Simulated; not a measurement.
## Na on Ta(110): change of the work function

Wanted: Δφ(θ) for Na/Ta(110), starting from the longbridge site.

Program: an electronic-structure code. Level of theory: plane-wave DFT, PBE, built-in PAW, in the first sound run; inputs show where later runs differ. Results are calculated unless marked as measured.

**1. Set-up**

The cell holds 4 atoms: 4 Ta. Cell: a = 2.867 Å, b = 2.867 Å, c = 25.022 Å, α = 90.0°, β = 90.0°, γ = 70.5°. Vacuum lies along c.

**2. The clean slab**

The bare slab comes first, as the zero from which every change is counted. The two lowest layers are held at bulk places and the upper ones relax. The dipole correction removes the false field that a one-sided slab makes across the periodic vacuum, so each face gets a flat vacuum level of its own.

Contents of input.yaml:

```yaml
crystal:
  lattice:
    - [2.3405234457, -1.655, 0.0]
    - [2.3405234457, 1.655, 0.0]
    - [0.0, 0.0, 25.0215703372]
  atoms:
    - { symbol: Ta, position: [0.0, 0.0, 0.3596896549] }
    - { symbol: Ta, position: [0.5, 0.5, 0.453229885] }
    - { symbol: Ta, position: [0.0, 0.0, 0.546770115] }
    - { symbol: Ta, position: [0.5, 0.5, 0.6403103451] }
kpoints:
  mp_grid: { grid: [11, 11, 1] }
hamiltonian:
  xc: pbe
scf:
  occupations: { method: fermi_dirac, width: 0.1 }
  convergence: { dr2_threshold: 1.0e-08 }
efield:
  axis: 3
  dipole_correction: true
  ramp_position: 0.97
  ramp_width: 0.06
relax:
  f_tol: 0.02
  max_steps: 60
  constraints: [{ sites: [0, 1] }]
output:
  write_potential: true
  write_density: true
  volumetric_format: npy
```

On the command line:

```sh
> dft run input.yaml --threads 4 --pin off --max-ram 12288MiB --backend cpu --events-out ev --progress --plain --runs-dir out
```

Numbers of over 12 decimals in the logs are rounded to 6 here.

Output:

```text
Engine: dft, aarch64-unknown-linux-gnu
Pseudopotentials: kind: paw
Pseudopotential: Ta, paw, valence charge 13, recommended cutoff 420 eV (normal), Ta.paw
Functional definition: PBE
  parameter kappa = 0.804
  parameter beta = 0.066725
  exchange = pbe_x(kappa = kappa, mu = beta*pi^2/3)
  correlation = pbe_c(beta = beta)
Crystal: 4 atoms, lattice volume = 193.845 Å³
Basis set: ecut = 420 eV, 3793 PW (Γ), exchange–correlation on 40×40×360 points (8 copies of the dense FFT grid, shifted against one another)
Bands: 32, of which v1, the nominal top of the filled ones, is band 26 counted from 1 (25 counted from 0)
Symmetry: 4 space group operations
k-points: 36 of 121
Non-local potential: Ta, projectors of the file, l = 0: 3, l = 1: 2, l = 2: 2, l = 3: 1
PAW form: soft (Blöchl's): semilocal exchange-correlation on the pseudo side does not see the compensation charge
PAW one-centre angular grid: Ta, 590 points (default); XC on 64 Gauss nodes
Initial density: superposition of atomic densities (neutral atoms: chi_scale 0, normalization atom), corrected by the library's trained network
Initial wavefunctions: pseudopotential atomic-orbital guess
Functional: x = pbe(κ = 0.804, μ = 0.219515), c = pbe(β = 0.066725)
SCF iter   1: F=—  HF=-39726.816541 eV  |F-HF|=—  |Δ(HF+E_count)|=         —  Δρ=5.74e-3  dr2=1.29e0  ethr=1.77e-3  p=0.000 e·Å  D=2.87e-15 V/Å  ΔV_dip=-0.00 eV  dr2_dipole=4.39e-7  V_vac-E_F(+/−)=4.99/4.99 eV  ⟨swp⟩=7.2  Hψ=5576  notcnv=0
efield: sawtooth ramp at fractional position 0.9700 (set: `efield.ramp_position`, or a place that a band, a saddle search or an elastic batch's reference lends), width 0.0600; the density the first Hamiltonian is built on has a dipole p = 0.000 e·Å; the dipole correction subtracts the counter field D = 2.87e-15 V/Å, which shifts the + side's vacuum level by -0.00 eV against the − side's; the planar-averaged density in the ramp window peaks in size at 1.7e-5 e/Å³
preconditioner: auto → LDOS  [metal: Δε(μ)=0.046 eV  Ē_g=3.857 eV  σ=0.100 eV  W_gap=0.12  n_scr=16 (ndim 8)  ℏωp=11.9 eV  f_vac=0.544  D(μ)=5.13/eV (n_scr^D=16)  β→1.0]
SCF iter   2: F=—  HF=-39726.773630 eV  |F-HF|=—  |Δ(HF+E_count)|=   4.29e-2  Δρ=1.67e-3  dr2=2.11e-2  ethr=1.77e-3  p=0.000 e·Å  D=8.43e-6 V/Å  ΔV_dip=-0.00 eV  dr2_dipole=7.31e-7  V_vac-E_F(+/−)=4.81/4.81 eV  ⟨swp⟩=1.6  Hψ=1466  notcnv=0
SCF iter   3: F=—  HF=-39726.774083 eV  |F-HF|=—  |Δ(HF+E_count)|=   4.53e-4  Δρ=4.43e-4  dr2=2.61e-3  ethr=4.06e-5  p=-0.000 e·Å  D=-7.82e-7 V/Å  ΔV_dip=0.00 eV  dr2_dipole=1.41e-8  V_vac-E_F(+/−)=4.83/4.83 eV  ⟨swp⟩=2.1  Hψ=1567  notcnv=0
SCF iter   4: F=—  HF=-39726.774095 eV  |F-HF|=—  |Δ(HF+E_count)|=   1.19e-5  Δρ=1.28e-4  dr2=3.01e-5  ethr=5.02e-6  p=-0.000 e·Å  D=-7.56e-7 V/Å  ΔV_dip=0.00 eV  dr2_dipole=4.80e-10  V_vac-E_F(+/−)=4.82/4.82 eV  ⟨swp⟩=2.1  Hψ=1523  notcnv=0
SCF iter   5: F=—  HF=-39726.774098 eV  |F-HF|=—  |Δ(HF+E_count)|=   3.08e-6  Δρ=3.69e-5  dr2=2.38e-6  ethr=5.78e-8  p=-0.000 e·Å  D=-7.73e-7 V/Å  ΔV_dip=0.00 eV  dr2_dipole=1.96e-11  V_vac-E_F(+/−)=4.82/4.82 eV  ⟨swp⟩=3.1  Hψ=2302  notcnv=0
SCF iter   6: F=—  HF=-39726.773979 eV  |F-HF|=—  |Δ(HF+E_count)|=   1.19e-4  Δρ=1.37e-5  dr2=8.21e-7  ethr=4.58e-9  p=-0.000 e·Å  D=-2.30e-7 V/Å  ΔV_dip=0.00 eV  dr2_dipole=2.75e-12  V_vac-E_F(+/−)=4.82/4.82 eV  ⟨swp⟩=2.4  Hψ=2082  notcnv=0
SCF iter   7: F=—  HF=-39726.773979 eV  |F-HF|=—  |Δ(HF+E_count)|=   1.32e-7  Δρ=3.01e-6  dr2=2.00e-8  ethr=1.58e-9  p=-0.000 e·Å  D=-1.70e-7 V/Å  ΔV_dip=0.00 eV  dr2_dipole=8.98e-13  V_vac-E_F(+/−)=4.82/4.82 eV  ⟨swp⟩=2.3  Hψ=1940  notcnv=0
SCF iter   8: F=-39726.773979 eV  HF=-39726.773979 eV  |F-HF|=6.36e-9  |Δ(HF+E_count)|=   5.46e-8  Δρ=8.65e-7  dr2=2.50e-9  ethr=1.92e-11  p=-0.000 e·Å  D=-6.89e-8 V/Å  ΔV_dip=0.00 eV  dr2_dipole=8.68e-14  V_vac-E_F(+/−)=4.82/4.82 eV  ⟨swp⟩=10.8  Hψ=8617  notcnv=0
SCF 1 converged in 8 iterations: F = -39726.773979 eV  dr2 = 2.50e-9
  greatest PAW one-centre occupation: 0.999 electrons in one spin orbital (limit 2), on the Ta atom at site 3 (counted from 0), in its partial waves of l = 0
relax step   1: F+E_penalty+E_count = -39726.77397877 eV  Δ(F+E_penalty+E_count) = +0.000e0 eV  max|allowed force component| = 4.103e-1 eV/Å  Δτ_max = 0.0000 Å  (8 SCF iters, accepted)
Initial density: handed on by an earlier stage of this run
Initial wavefunctions: those handed on with the density
iter 1 solved again at ethr=2.45e-3 eV; its pass at ethr=3.10e-3 eV (dr2=1.27e0 eV) is discarded
SCF iter   1: F=—  HF=-39726.851561 eV  |F-HF|=—  |Δ(HF+E_count)|=         —  Δρ=1.00e-2  dr2=1.16e0  ethr=2.45e-3  p=0.000 e·Å  D=9.13e-7 V/Å  ΔV_dip=-0.00 eV  dr2_dipole=9.11e-3  V_vac-E_F(+/−)=4.85/4.85 eV  ⟨swp⟩=1.0  Hψ=4664  notcnv=0
efield: sawtooth ramp at fractional position 0.9700 (set: `efield.ramp_position`, or a place that a band, a saddle search or an elastic batch's reference lends), width 0.0600; the density the first Hamiltonian is built on has a dipole p = 0.000 e·Å; the dipole correction subtracts the counter field D = 9.13e-7 V/Å, which shifts the + side's vacuum level by -0.00 eV against the − side's; the planar-averaged density in the ramp window peaks in size at 9.5e-6 e/Å³
preconditioner: auto → LDOS  [metal: Δε(μ)=0.019 eV  Ē_g=3.964 eV  σ=0.100 eV  W_gap=0.05  n_scr=16 (ndim 8)  ℏωp=11.9 eV  f_vac=0.554  D(μ)=4.72/eV (n_scr^D=16)  β→1.0]
SCF iter   2: F=—  HF=-39726.787297 eV  |F-HF|=—  |Δ(HF+E_count)|=   6.43e-2  Δρ=5.89e-3  dr2=3.23e-1  ethr=2.23e-3  p=0.015 e·Å  D=1.39e-2 V/Å  ΔV_dip=-0.35 eV  dr2_dipole=2.01e-4  V_vac-E_F(+/−)=4.47/4.81 eV  ⟨swp⟩=3.0  Hψ=1855  notcnv=0
SCF iter   3: F=—  HF=-39726.754314 eV  |F-HF|=—  |Δ(HF+E_count)|=   3.30e-2  Δρ=1.75e-3  dr2=2.77e-2  ethr=6.20e-4  p=0.007 e·Å  D=6.07e-3 V/Å  ΔV_dip=-0.15 eV  dr2_dipole=7.87e-4  V_vac-E_F(+/−)=4.68/4.83 eV  ⟨swp⟩=3.0  Hψ=2217  notcnv=0
SCF iter   4: F=—  HF=-39726.750418 eV  |F-HF|=—  |Δ(HF+E_count)|=   3.90e-3  Δρ=4.06e-4  dr2=6.06e-4  ethr=5.33e-5  p=0.007 e·Å  D=6.51e-3 V/Å  ΔV_dip=-0.16 eV  dr2_dipole=7.52e-7  V_vac-E_F(+/−)=4.66/4.82 eV  ⟨swp⟩=2.8  Hψ=1965  notcnv=0
SCF iter   5: F=—  HF=-39726.750615 eV  |F-HF|=—  |Δ(HF+E_count)|=   1.96e-4  Δρ=1.22e-4  dr2=5.70e-5  ethr=1.17e-6  p=0.007 e·Å  D=6.34e-3 V/Å  ΔV_dip=-0.16 eV  dr2_dipole=2.47e-6  V_vac-E_F(+/−)=4.66/4.82 eV  ⟨swp⟩=2.1  Hψ=1658  notcnv=0
SCF iter   6: F=—  HF=-39726.750625 eV  |F-HF|=—  |Δ(HF+E_count)|=   9.98e-6  Δρ=3.78e-5  dr2=1.88e-5  ethr=1.10e-7  p=0.007 e·Å  D=6.09e-3 V/Å  ΔV_dip=-0.15 eV  dr2_dipole=5.48e-6  V_vac-E_F(+/−)=4.67/4.82 eV  ⟨swp⟩=2.3  Hψ=1795  notcnv=0
SCF iter   7: F=—  HF=-39726.750624 eV  |F-HF|=—  |Δ(HF+E_count)|=   5.29e-7  Δρ=1.61e-5  dr2=3.10e-6  ethr=3.61e-8  p=0.006 e·Å  D=6.02e-3 V/Å  ΔV_dip=-0.15 eV  dr2_dipole=1.94e-7  V_vac-E_F(+/−)=4.67/4.82 eV  ⟨swp⟩=1.8  Hψ=1354  notcnv=0
SCF iter   8: F=—  HF=-39726.750503 eV  |F-HF|=—  |Δ(HF+E_count)|=   1.21e-4  Δρ=3.36e-6  dr2=5.29e-8  ethr=5.96e-9  p=0.006 e·Å  D=5.94e-3 V/Å  ΔV_dip=-0.15 eV  dr2_dipole=1.88e-9  V_vac-E_F(+/−)=4.67/4.82 eV  ⟨swp⟩=2.1  Hψ=1393  notcnv=0
SCF iter   9: F=-39726.750503 eV  HF=-39726.750503 eV  |F-HF|=8.24e-9  |Δ(HF+E_count)|=   3.30e-8  Δρ=1.21e-6  dr2=7.33e-9  ethr=1.92e-11  p=0.006 e·Å  D=5.93e-3 V/Å  ΔV_dip=-0.15 eV  dr2_dipole=1.38e-9  V_vac-E_F(+/−)=4.67/4.82 eV  ⟨swp⟩=11.3  Hψ=9180  notcnv=0
SCF 2 converged in 9 iterations: F = -39726.750503 eV  dr2 = 7.33e-9
  greatest PAW one-centre occupation: 1.000 electrons in one spin orbital (limit 2), on the Ta atom at site 3 (counted from 0), in its partial waves of l = 0
relax step   2: F+E_penalty+E_count = -39726.75050280 eV  Δ(F+E_penalty+E_count) = +2.348e-2 eV  max|allowed force component| = 8.002e-1 eV/Å  Δτ_max = 0.1925 Å  (9 SCF iters, rejected (line search))
iter 1 solved again at ethr=8.74e-4 eV; its pass at ethr=3.10e-3 eV (dr2=4.55e-1 eV) is discarded
SCF iter   1: F=—  HF=-39726.828477 eV  |F-HF|=—  |Δ(HF+E_count)|=         —  Δρ=5.81e-3  dr2=4.52e-1  ethr=8.74e-4  p=0.006 e·Å  D=5.93e-3 V/Å  ΔV_dip=-0.15 eV  dr2_dipole=6.56e-3  V_vac-E_F(+/−)=4.65/4.80 eV  ⟨swp⟩=1.4  Hψ=4051  notcnv=0
efield: sawtooth ramp at fractional position 0.9700 (set: `efield.ramp_position`, or a place that a band, a saddle search or an elastic batch's reference lends), width 0.0600; the density the first Hamiltonian is built on has a dipole p = 0.006 e·Å; the dipole correction subtracts the counter field D = 5.93e-3 V/Å, which shifts the + side's vacuum level by -0.15 eV against the − side's; the planar-averaged density in the ramp window peaks in size at 5.6e-6 e/Å³
preconditioner: auto → LDOS  [metal: Δε(μ)=0.009 eV  Ē_g=3.837 eV  σ=0.100 eV  W_gap=0.02  n_scr=16 (ndim 8)  ℏωp=11.9 eV  f_vac=0.547  D(μ)=5.41/eV (n_scr^D=16)  β→1.0]
SCF iter   2: F=—  HF=-39726.801798 eV  |F-HF|=—  |Δ(HF+E_count)|=   2.67e-2  Δρ=3.15e-3  dr2=6.56e-2  ethr=8.70e-4  p=-0.002 e·Å  D=-2.17e-3 V/Å  ΔV_dip=0.05 eV  dr2_dipole=3.34e-3  V_vac-E_F(+/−)=4.88/4.82 eV  ⟨swp⟩=2.8  Hψ=1790  notcnv=0
SCF iter   3: F=—  HF=-39726.794876 eV  |F-HF|=—  |Δ(HF+E_count)|=   6.92e-3  Δρ=1.10e-3  dr2=1.29e-2  ethr=1.26e-4  p=0.002 e·Å  D=2.33e-3 V/Å  ΔV_dip=-0.06 eV  dr2_dipole=1.21e-3  V_vac-E_F(+/−)=4.76/4.82 eV  ⟨swp⟩=2.7  Hψ=2252  notcnv=0
SCF iter   4: F=—  HF=-39726.793422 eV  |F-HF|=—  |Δ(HF+E_count)|=   1.45e-3  Δρ=2.91e-4  dr2=9.55e-4  ethr=2.48e-5  p=0.002 e·Å  D=1.91e-3 V/Å  ΔV_dip=-0.05 eV  dr2_dipole=1.97e-4  V_vac-E_F(+/−)=4.77/4.82 eV  ⟨swp⟩=2.0  Hψ=1522  notcnv=0
SCF iter   5: F=—  HF=-39726.793404 eV  |F-HF|=—  |Δ(HF+E_count)|=   1.77e-5  Δρ=8.61e-5  dr2=4.85e-5  ethr=1.84e-6  p=0.002 e·Å  D=1.92e-3 V/Å  ΔV_dip=-0.05 eV  dr2_dipole=2.48e-6  V_vac-E_F(+/−)=4.77/4.82 eV  ⟨swp⟩=2.1  Hψ=1527  notcnv=0
SCF iter   6: F=—  HF=-39726.793388 eV  |F-HF|=—  |Δ(HF+E_count)|=   1.64e-5  Δρ=2.46e-5  dr2=1.70e-6  ethr=9.33e-8  p=0.002 e·Å  D=2.06e-3 V/Å  ΔV_dip=-0.05 eV  dr2_dipole=6.54e-8  V_vac-E_F(+/−)=4.77/4.82 eV  ⟨swp⟩=2.5  Hψ=2015  notcnv=0
SCF iter   7: F=—  HF=-39726.793267 eV  |F-HF|=—  |Δ(HF+E_count)|=   1.20e-4  Δρ=8.43e-6  dr2=2.74e-7  ethr=3.28e-9  p=0.002 e·Å  D=2.11e-3 V/Å  ΔV_dip=-0.05 eV  dr2_dipole=2.10e-8  V_vac-E_F(+/−)=4.77/4.82 eV  ⟨swp⟩=2.7  Hψ=2147  notcnv=0
SCF iter   8: F=—  HF=-39726.793268 eV  |F-HF|=—  |Δ(HF+E_count)|=   1.69e-7  Δρ=2.38e-6  dr2=3.63e-8  ethr=5.27e-10  p=0.002 e·Å  D=2.16e-3 V/Å  ΔV_dip=-0.05 eV  dr2_dipole=9.53e-12  V_vac-E_F(+/−)=4.76/4.82 eV  ⟨swp⟩=2.1  Hψ=1551  notcnv=0
SCF iter   9: F=-39726.793268 eV  HF=-39726.793268 eV  |F-HF|=2.09e-9  |Δ(HF+E_count)|=   2.41e-8  Δρ=8.53e-7  dr2=4.12e-9  ethr=1.92e-11  p=0.002 e·Å  D=2.18e-3 V/Å  ΔV_dip=-0.05 eV  dr2_dipole=3.68e-10  V_vac-E_F(+/−)=4.76/4.82 eV  ⟨swp⟩=10.7  Hψ=8746  notcnv=0
SCF 3 converged in 9 iterations: F = -39726.793268 eV  dr2 = 4.12e-9
relax step   3: F+E_penalty+E_count = -39726.79326767 eV  Δ(F+E_penalty+E_count) = -1.929e-2 eV  max|allowed force component| = 1.481e-2 eV/Å  Δτ_max = 0.0866 Å  (9 SCF iters, accepted)
NSCF: frozen V_eff on 36 k-points
the search or the solves at the SCF's close seem to have found levels that the self-consistency loop had missed (the run counts 1). By its estimate they hold under 1e-12 electrons; where the run keeps them, the occupations were computed again with them
SCF converged after 9 iterations
Free energy (F): -39726.793268 eV
Harris-Foulkes:  -39726.793268 eV  (|F-HF|=2.09e-9)
Internal energy: -39726.619239 eV  (E = F + TS)
E sigma→0 (E₀):  -39726.706253 eV
Entropy (-TS):   -0.174029 eV (-43.507 meV/atom)
Fermi energy:    4.111105 eV
Dipole field:    D = 0.002208 V/Å  (p = 0.002365 e·Å, saw-weighted, corrected)
Work function:   Φ+ = 4.7634 eV   Φ− = 4.8186 eV
Levels:          The Fermi level and band energies are counted from a zero that moves with the ramp; work functions are not
--- Per-component energies (eV) ---
  E_band       = -1175.886430
  E_kinetic    = 1457.869717
  E_local      = -55602.795316  (includes V_loc(G=0)·N_el)
  E_nonlocal   = 59.711656
  E_hartree    = 27085.726388
  E_xc         = -870.120434
  E_vxc        = -811.224902  (∫ρ·V_xc dr)
  E_paw        = -33585.923396  (= ΣΔE_a)
  E_vpaw       = -450.909322  (= ΣTr[D̂ρ^β])
  E_aug_tail   = 0.000571  (compensation charges beyond the density's cutoff)
  E_efield     = 0.000003  (sawtooth field / dipole correction)
  E_vefield    = 0.002354  (∫n·V_field dr)
  E_ewald      = 21728.911572
  E_smearing   = -0.174029  (= −TS)
  E_closure    = -0.000000  (closes the sum)
  Σ components = -39726.793268   (vs F -39726.793268, Δ=0.00e0)
--- Forces (eV/Å), atoms counted from 1 ---
  atom   1  Ta     0.00000000     0.00000000     0.43185865
  atom   2  Ta     0.00000000     0.00000000    -0.43830927
  atom   3  Ta     0.00000000     0.00000000    -0.00836148
  atom   4  Ta     0.00000000     0.00000000     0.01481170
  max |Σ_I F_I| component: 3.93e-7 eV/Å
--- Band table (eV; the first three rows and the last of 36) ---
  k-point 0: bands = [... 22 lower, 3.5810, 3.8003, 3.9062, 4.4734, 4.5172, 4.6568, 5.1217, 5.3437, ... 2 higher]
  k-point 1: bands = [... 22 lower, 3.4820, 3.7735, 3.9079, 4.2246, 4.4284, 4.7556, 5.0015, 5.2219, ... 2 higher]
  k-point 2: bands = [... 22 lower, 3.3103, 3.5831, 3.7412, 3.8835, 4.0548, 4.2846, 5.3467, 5.5402, ... 2 higher]
  k-point 35: bands = [... 22 lower, 2.8106, 3.3602, 3.9139, 5.4541, 5.5909, 6.2755, 6.5731, 6.8718, ... 2 higher]
--- Relaxed structure (3 steps of the walk, 2 accepted, 0 SCFs on fresh bases) ---
  F+E_penalty+E_count = -39726.79326767 eV   max|allowed force component| = 1.481e-2 eV/Å
  atoms:
    - { symbol: Ta, position: [0.0, 0.0, 0.3596896549] }
    - { symbol: Ta, position: [0.5, 0.5, 0.453230] }
    - { symbol: Ta, position: [0.0, 0.0, 0.546963] }
    - { symbol: Ta, position: [0.5, 0.5, 0.636847] }
```

Run time: 15 s. Hardware: 4 threads of Arm Neoverse V1, shared host; peak memory 0.55 GiB; 59 s of CPU time.

Step by step:

```csv
step,energy less that of the first step (eV),largest force component (eV/Å)
1,0.0000,0.4103
2,0.0235,0.8002
3,-0.0193,0.0148
```

Relaxation step 2 was tried and not accepted.

Forces are held to the 4 operations that the run works with; a distortion that breaks them can't arise in this run.

The atoms that moved most (Å):

```csv
atom,dx,dy,dz,length
Ta4,0.000,0.000,-0.087,0.087
```

The relaxed structure:

```xyz
4
Lattice="2.3405 -1.6550 0.0000 2.3405 1.6550 0.0000 0.0000 0.0000 25.0216" Properties=species:S:1:pos:R:3
Ta    0.0000    0.0000    9.0000
Ta    2.3405    0.0000   11.3405
Ta    0.0000    0.0000   13.6859
Ta    2.3405    0.0000   15.9349
```

Numbers from this step:

- energy at zero smearing: -39726.7063 eV
- work function, upper face: 4.763 eV
- work function, lower face: 4.819 eV
- dipole along the normal: 0.002365 e·Å
- step between the vacuum levels: -0.05524 eV

Running mean over 2.341 Å of the planar mean; the ramp of the sawtooth is left out. The electron's electrostatic potential energy less the Fermi level by z:

z (Å), electron's electrostatic potential energy less the Fermi level (eV) and a bar from the least value:
```
        4        4.8 ##############################
        5        4.8 ##############################
        6        4.6 ##############################
        7        3.0 ##########################
        8       -5.2 ###########
        9      -10.1 #
       10      -10.0 ##
       11      -10.0 ##
       12      -10.0 ##
       13       -9.9 ##
       14      -10.3 #
       15      -10.9 
       16      -10.1 #
       17       -4.6 ############
       18        3.2 ###########################
       19        4.6 ##############################
       20        4.7 ##############################
       21        4.8 ##############################
```

The relaxation took 3 steps and lowered the energy by 0.019 eV; the largest force on the free atoms ends at 0.015 eV/Å.

The work function of the upper face is 4.76 eV.

(Continued in part 2 of 6.)

[Logs are printed without paths, hosts, clocks, repeated set-up lines and the standing remarks that a program may print on its own settings, such as how far it seeks lower states.]

[Hosts, paths, dates, database ids (printed as entryN), source tags and the programs' standing remarks are cut or masked in the printed files.]

[Maps of the electrostatic potential energy from the program leave out the sawtooth potential of an applied field or a dipole correction, so their vacuum need not be flat; planar profiles and work functions include it.]
